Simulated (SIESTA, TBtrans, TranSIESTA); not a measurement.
## H2 in line between two V chains as built, then relaxed: current against bias, fitted and tested on a withheld row

System: H2 in line between two V chains as built, then relaxed, 12 V and 2 H in the cell. Cell as run: a = 9.000, b = 9.000, c = 27.667 Å, angles 90.0, 90.0, 90.0°, 14 atoms.

Method: LDA, numerical atomic orbitals (SZP), PseudoDojo norm-conserving files converted to PSML; open system by non-equilibrium Green functions (SIESTA 5.4.2, TranSIESTA 5.4.2 and TBtrans 5.4.2).

Current through one cell, both spins, from the zero-bias transmission.

Computed values, one withheld:

```
bias (V)  current (μA)
       0          0.00
    0.25          8.70
     0.5             ?
    0.75         27.22
       1         37.53
    1.25         48.67
     1.5         60.52
```

What current should the row at bias = 0.5 V hold? Fit a suitable law to the other rows.

**Law.** With a transmission fixed at zero bias and a window split evenly, the current is odd in the bias: the first term is the conductance and the next ones follow the change of the transmission across the window. In symbols, I = c1 V + c3 V³ + c5 V⁵, with current in μA.

**Fit.** Least squares on 5 rows gives c1 = 34.532, c3 = 3.3365 and c5 = -0.33403.

```
bias (V)  computed     fit  computed − fit
    0.25      8.70   8.685           0.015
    0.75     27.22  27.227          -0.007
       1     37.53  37.534          -0.004
    1.25     48.67  48.662           0.008
     1.5     60.52  60.522          -0.002
```

In this fit the linear term is a conductance of 0.446 G₀ (G₀ = 77.48 μS).

**Prediction.** At bias = 0.5 V the law predicts 17.673 μA. The computed value is 17.69 μA, 0.017 above the prediction (0.1 % of it). The row lies between fitted rows, so this is an interpolation. The miss is 2 times the rms residual of the fit, 0.009.

Wall times in the study that this comes from, which may hold more runs than are used here (TBtrans, transmission, LDA, spin-polarised, V6H, 14 atoms, k-mesh 1×1×2, basis SZP, transverse mesh 1×1): 6 runs, 3.3 to 3.4 s each, on 4 MPI ranks of Arm Neoverse N1, shared host.

Each time is that of one step. Some steps read the files of earlier runs, which need not all be listed here.

[Logs are printed without paths, hosts, clocks, repeated set-up lines and the standing remarks that a program may print on its own settings, such as how far it seeks lower states.]

[Hosts, paths, dates, database ids (printed as entryN), source tags and the programs' standing remarks are cut or masked in the printed files.]
